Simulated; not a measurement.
# Ru(0001) + 3 layers Pd(111) / 4.0 Å vacuum / Ru(0001) under bias, part 2 of 2

What do a few layers of another metal do to the tunnel current? Case: Ru(0001) + 3 layers Pd(111) / 4.0 Å vacuum / Ru(0001).

unnamed code; plane-wave DFT, PBE, PAW files; density and current solved under bias between two reservoirs (Landauer), atoms on ideal sites; PAW set soft_1.

So far. Step 2 (The bias sweep): The biased cycles converged, and the potential of a lead differs from one period to the next by at most 90 meV, more than the few hundredths of an eV wanted.

## Step 4: The same junction, with changed settings

The run is repeated with changed settings as a check of sensitivity.

This step: plane-wave DFT, PBE, PAW files; density and current solved under bias between two reservoirs (Landauer), atoms on ideal sites; changed: output.current_voltage.kmesh = [14, 14]; PAW set soft_1.

Contents of input.yaml:

```yaml
crystal:
  lattice:
    - [2.7058, 0.0, 0.0]
    - [-1.3529, 2.3432915376, 0.0]
    - [0.0, 0.0, 71.9728685898]
  atoms:
    - { symbol: Ru, position: [0.3333333333, 0.6666666667, 0.0972588718] }
    - { symbol: Ru, position: [0.6666666667, 0.3333333333, 0.1270054978] }
    - { symbol: Ru, position: [0.3333333333, 0.6666666667, 0.1567521237] }
    - { symbol: Ru, position: [0.6666666667, 0.3333333333, 0.1864987496] }
    - { symbol: Ru, position: [0.3333333333, 0.6666666667, 0.2162453756] }
    - { symbol: Ru, position: [0.6666666667, 0.3333333333, 0.2459920015] }
    - { symbol: Ru, position: [0.3333333333, 0.6666666667, 0.2757386275] }
    - { symbol: Ru, position: [0.6666666667, 0.3333333333, 0.3054852534] }
    - { symbol: Ru, position: [0.3333333333, 0.6666666667, 0.3352318794] }
    - { symbol: Ru, position: [0.6666666667, 0.3333333333, 0.3649785053] }
    - { symbol: Ru, position: [0.3333333333, 0.6666666667, 0.3947251312] }
    - { symbol: Ru, position: [0.6666666667, 0.3333333333, 0.4244717572] }
    - { symbol: Pd, position: [0.0, 0.0, 0.4554664051] }
    - { symbol: Pd, position: [0.3333333333, 0.6666666667, 0.4877090748] }
    - { symbol: Pd, position: [0.6666666667, 0.3333333333, 0.5199517446] }
    - { symbol: Ru, position: [0.3333333333, 0.6666666667, 0.5755282428] }
    - { symbol: Ru, position: [0.6666666667, 0.3333333333, 0.6052748688] }
    - { symbol: Ru, position: [0.3333333333, 0.6666666667, 0.6350214947] }
    - { symbol: Ru, position: [0.6666666667, 0.3333333333, 0.6647681206] }
    - { symbol: Ru, position: [0.3333333333, 0.6666666667, 0.6945147466] }
    - { symbol: Ru, position: [0.6666666667, 0.3333333333, 0.7242613725] }
    - { symbol: Ru, position: [0.3333333333, 0.6666666667, 0.7540079985] }
    - { symbol: Ru, position: [0.6666666667, 0.3333333333, 0.7837546244] }
    - { symbol: Ru, position: [0.3333333333, 0.6666666667, 0.8135012504] }
    - { symbol: Ru, position: [0.6666666667, 0.3333333333, 0.8432478763] }
    - { symbol: Ru, position: [0.3333333333, 0.6666666667, 0.8729945022] }
    - { symbol: Ru, position: [0.6666666667, 0.3333333333, 0.9027411282] }
kpoints:
  mp_grid: { grid: [8, 8, 1] }
hamiltonian:
  xc: pbe
  pseudopotentials: { kind: paw, paw: { folder: soft_1 } }
scf:
  occupations: { method: fermi_dirac, width: 0.1 }
  max_iter: 80
output:
  current_voltage:
    leads: [[5, 7], [20, 22]]
    bias: [0.5, -0.5, 1.0, -1.0]
    kmesh: [14, 14]
    de: 0.036
    electrode_ends: [14, 15]
  write_potential: true
  write_density: true
  volumetric_format: npy
```

On the command line:

```bash
dft run input.yaml --threads 4 --pin off --max-ram 15360MiB --backend cpu --events-out ev --progress --plain --runs-dir out
```

Numbers of over 12 decimals in the logs are rounded to 6 here.

What it wrote:

```text
[...]
Crystal: 27 atoms, lattice volume = 456.342 Å³
Basis set: ecut = 420 eV, 9019 PW (Γ)
Bands: 263, of which v1, the nominal top of the filled ones, is band 219 counted from 1 (218 counted from 0)
Symmetry: 6 space group operations
[...]
k-points: 10 of 64 (time reversal used)
[...]
SCF iter   1: F=—  HF=-162047.395361 eV  |F-HF|=—  |Δ(HF+E_count)|=         —  Δρ=2.26e-1  dr2=1.49e4  ethr=3.10e-3  ⟨swp⟩=7.1  Hψ=24624  notcnv=0  defer=318
[...]
SCF iter  13: F=-162005.174106 eV  HF=-162005.174107 eV  |F-HF|=4.30e-8  |Δ(HF+E_count)|=   2.10e-9  Δρ=1.57e-6  dr2=4.92e-8  ethr=2.28e-11  ⟨swp⟩=17.2  Hψ=18370  notcnv=0
SCF 1 converged in 13 iterations: F = -162005.174106 eV  dr2 = 4.92e-8
[...]
bias +0 V, iteration  1: dr2 2.64e-1 eV, mean Fermi level 17.6157 eV
bias +0 V, iteration  2: dr2 8.21e-3 eV, mean Fermi level 17.6192 eV
bias +0 V, iteration  3: dr2 1.52e-3 eV, mean Fermi level 17.6173 eV
bias +0 V, iteration  4: dr2 1.72e-4 eV, mean Fermi level 17.6183 eV
bias +0 V, iteration  5: dr2 9.93e-6 eV, mean Fermi level 17.6187 eV
bias +0 V, iteration  6: dr2 1.34e-6 eV, mean Fermi level 17.6187 eV
bias +0 V, iteration  7: dr2 8.41e-8 eV, mean Fermi level 17.6187 eV
bias +0.5 V, iteration  1: dr2 7.34e2 eV, mean Fermi level 17.6069 eV
bias +0.5 V, iteration  2: dr2 1.18e2 eV, mean Fermi level 17.5995 eV
bias +0.5 V, iteration  3: dr2 7.30e-1 eV, mean Fermi level 17.5992 eV
bias +0.5 V, iteration  4: dr2 1.47e-1 eV, mean Fermi level 17.5976 eV
bias +0.5 V, iteration  5: dr2 4.92e-3 eV, mean Fermi level 17.5984 eV
bias +0.5 V, iteration  6: dr2 3.75e-4 eV, mean Fermi level 17.5977 eV
bias +0.5 V, iteration  7: dr2 3.17e-4 eV, mean Fermi level 17.5973 eV
bias +0.5 V, iteration  8: dr2 4.70e-5 eV, mean Fermi level 17.5976 eV
bias +0.5 V, iteration  9: dr2 7.59e-6 eV, mean Fermi level 17.5976 eV
bias +0.5 V, iteration 10: dr2 1.76e-6 eV, mean Fermi level 17.5976 eV
bias +0.5 V, iteration 11: dr2 2.98e-7 eV, mean Fermi level 17.5976 eV
bias +0.5 V, iteration 12: dr2 8.09e-8 eV, mean Fermi level 17.5975 eV
bias -0.5 V, iteration  1: dr2 4.74e-1 eV, mean Fermi level 17.6431 eV
bias -0.5 V, iteration  2: dr2 2.83e-2 eV, mean Fermi level 17.6430 eV
bias -0.5 V, iteration  3: dr2 1.32e-3 eV, mean Fermi level 17.6430 eV
bias -0.5 V, iteration  4: dr2 7.41e-4 eV, mean Fermi level 17.6435 eV
bias -0.5 V, iteration  5: dr2 2.62e-5 eV, mean Fermi level 17.6431 eV
bias -0.5 V, iteration  6: dr2 8.44e-6 eV, mean Fermi level 17.6432 eV
bias -0.5 V, iteration  7: dr2 6.45e-7 eV, mean Fermi level 17.6431 eV
bias -0.5 V, iteration  8: dr2 1.93e-7 eV, mean Fermi level 17.6431 eV
bias -0.5 V, iteration  9: dr2 3.57e-8 eV, mean Fermi level 17.6431 eV
bias +1 V, iteration  1: dr2 2.50e0 eV, mean Fermi level 17.5849 eV
bias +1 V, iteration  2: dr2 8.00e-1 eV, mean Fermi level 17.5868 eV
bias +1 V, iteration  3: dr2 1.79e-1 eV, mean Fermi level 17.5864 eV
bias +1 V, iteration  4: dr2 1.91e-2 eV, mean Fermi level 17.5864 eV
bias +1 V, iteration  5: dr2 7.93e-3 eV, mean Fermi level 17.5861 eV
bias +1 V, iteration  6: dr2 2.22e-3 eV, mean Fermi level 17.5860 eV
bias +1 V, iteration  7: dr2 5.23e-4 eV, mean Fermi level 17.5863 eV
bias +1 V, iteration  8: dr2 3.58e-5 eV, mean Fermi level 17.5861 eV
bias +1 V, iteration  9: dr2 4.23e-6 eV, mean Fermi level 17.5861 eV
bias +1 V, iteration 10: dr2 6.06e-6 eV, mean Fermi level 17.5862 eV
bias +1 V, iteration 11: dr2 9.36e-7 eV, mean Fermi level 17.5862 eV
bias +1 V, iteration 12: dr2 1.86e-7 eV, mean Fermi level 17.5862 eV
bias +1 V, iteration 13: dr2 4.69e-8 eV, mean Fermi level 17.5862 eV
bias -1 V, iteration  1: dr2 1.17e1 eV, mean Fermi level 17.6827 eV
bias -1 V, iteration  2: dr2 4.01e-1 eV, mean Fermi level 17.6749 eV
bias -1 V, iteration  3: dr2 3.63e-1 eV, mean Fermi level 17.6787 eV
bias -1 V, iteration  4: dr2 2.60e-2 eV, mean Fermi level 17.6779 eV
bias -1 V, iteration  5: dr2 1.34e-3 eV, mean Fermi level 17.6775 eV
bias -1 V, iteration  6: dr2 1.37e-4 eV, mean Fermi level 17.6774 eV
bias -1 V, iteration  7: dr2 3.29e-5 eV, mean Fermi level 17.6774 eV
bias -1 V, iteration  8: dr2 3.01e-6 eV, mean Fermi level 17.6774 eV
bias -1 V, iteration  9: dr2 4.03e-7 eV, mean Fermi level 17.6774 eV
bias -1 V, iteration 10: dr2 5.93e-8 eV, mean Fermi level 17.6774 eV
transmission: 135 of 1344 steps passed
transmission: 269 of 1344 steps passed
[...]
transmission: 1344 of 1344 steps passed
[...]
SCF converged after 13 iterations
Free energy (F): -162005.174106 eV
[...]
Internal energy: -162004.326739 eV  (E = F + TS)
E sigma→0 (E₀):  -162004.750423 eV
Entropy (-TS):   -0.847367 eV (-31.384 meV/atom)
Fermi energy:    17.610443 eV
[...]
--- Band table (eV; the first three rows and the last of 10) ---
  k-point 0: bands = [... 215 lower, 16.5993, 16.5993, 16.6090, 16.6090, 16.7087, 16.7087, 16.9346, 16.9346, ... 84 higher]
  k-point 1: bands = [... 215 lower, 16.2382, 16.2443, 16.2849, 16.3265, 16.4874, 16.5011, 16.6149, 16.6160, ... 84 higher]
  k-point 2: bands = [... 215 lower, 16.8503, 16.8874, 16.8937, 16.9947, 17.0031, 17.0582, 17.1269, 17.1281, ... 84 higher]
  k-point 9: bands = [... 215 lower, 18.2639, 18.2787, 18.2828, 18.4592, 18.5314, 18.5337, 18.5665, 18.5728, ... 84 higher]
--- Current–voltage curve ---
[...]
electrodes : end at 37.42 and 41.42 Å
  density    : 288 bands, filled at a thermal energy of 1.000e-1 eV; current at 300 K
[...]
-0.5    -7.6466e-6          -7.2491e-6           -7.6360e-6       4.0083e-8     -0.406          -5.18e-3           72.7   9
[...]
-1    -1.3247e-5          -1.2360e-5           -1.3216e-5       1.4533e-7     -0.805          -9.81e-3           89.6   10
  At 0 V the conductance is 1.6610e-5 S, 2.6196e14 S/m².
```

Wall time 17 min (4 threads of Arm Neoverse V2, shared host); peak memory 3.6 GiB.

Residual by cycle:

cycle, log10 residual and a bar from the least value:
```
        1        4.2 ##############################
        2        2.3 #########################
        3        1.6 #######################
        4        0.4 ####################
        5       -0.4 ##################
        6       -0.6 #################
        8       -2.6 ############
        9       -3.8 #########
       10       -4.4 ########
       11       -5.7 ####
       12       -6.3 ###
       13       -7.3
```

The run finished with changed settings (output.current_voltage.kmesh = [14, 14]); it serves as a test.

The two runs compared:

```csv
quantity,this run,sound run,difference
conductance at 0 V (S/m²),2.620e14,2.854e14,-2.3e13
conductance at 0 V per cell (G₀),0.21437,0.23356,-0.0192
current at 0.5 V (A),6.895e-6,7.313e-6,-4.2e-7
current at -0.5 V (A),-7.647e-6,-7.811e-6,1.6e-7
current at 1 V (A),1.313e-5,1.289e-5,2.4e-7
current at -1 V (A),-1.325e-5,-1.315e-5,-9.5e-8
"I/V at the lowest positive bias, per cell (G₀)",0.17799,0.18877,-0.0108
```

One result that differs is the conductance at 0 V per cell, 0.214 G₀ against 0.234 G₀.

## Step 5: Results

| Quantity | Value |
| --- | --- |
| conductance at 0 V | 2.9e14 S/m² |
| current density at -1 V | -2.07e14 A/m² |
| current density at -0.5 V | -1.23e14 A/m² |
| current density at 0.5 V | 1.15e14 A/m² |
| current density at 1 V | 2.03e14 A/m² |
| voltage drop at 1 V | 0.823 V |

The junction passes 2.0e14 A/m² at 1 V and has a conductance of 2.9e14 S/m² at 0 V. With 0.23 G0 per surface cell the junction lies between tunnelling and contact. 82.3 % of the bias falls between the cuts in the two leads at 1 V, the rest at the reservoirs. From 0.5 to 1 V in size, I/V changes by a factor of 0.88 on the positive branch (near linear) and 0.84 on the negative one (sublinear). At ±1 V the two directions differ by 2.0 % (0.82 % on the half mesh), too little to show a rectification. The leads' potential fails to repeat by up to 90 meV, more than the few hundredths of an eV wanted. On every other k-point the current differs by up to 6.8 % (at -1 V), a sign, though no proof, that the mesh serves. Pd(111) is compressed by 1.6 % in plane to fit Ru(0001), at its own atomic volume.

[Logs are printed without paths, hosts, clocks, repeated set-up lines and the standing remarks that a program may print on its own settings, such as how far it seeks lower states.]

[Hosts, paths, dates, database ids (printed as entryN), source tags and the programs' standing remarks are cut or masked in the printed files.]
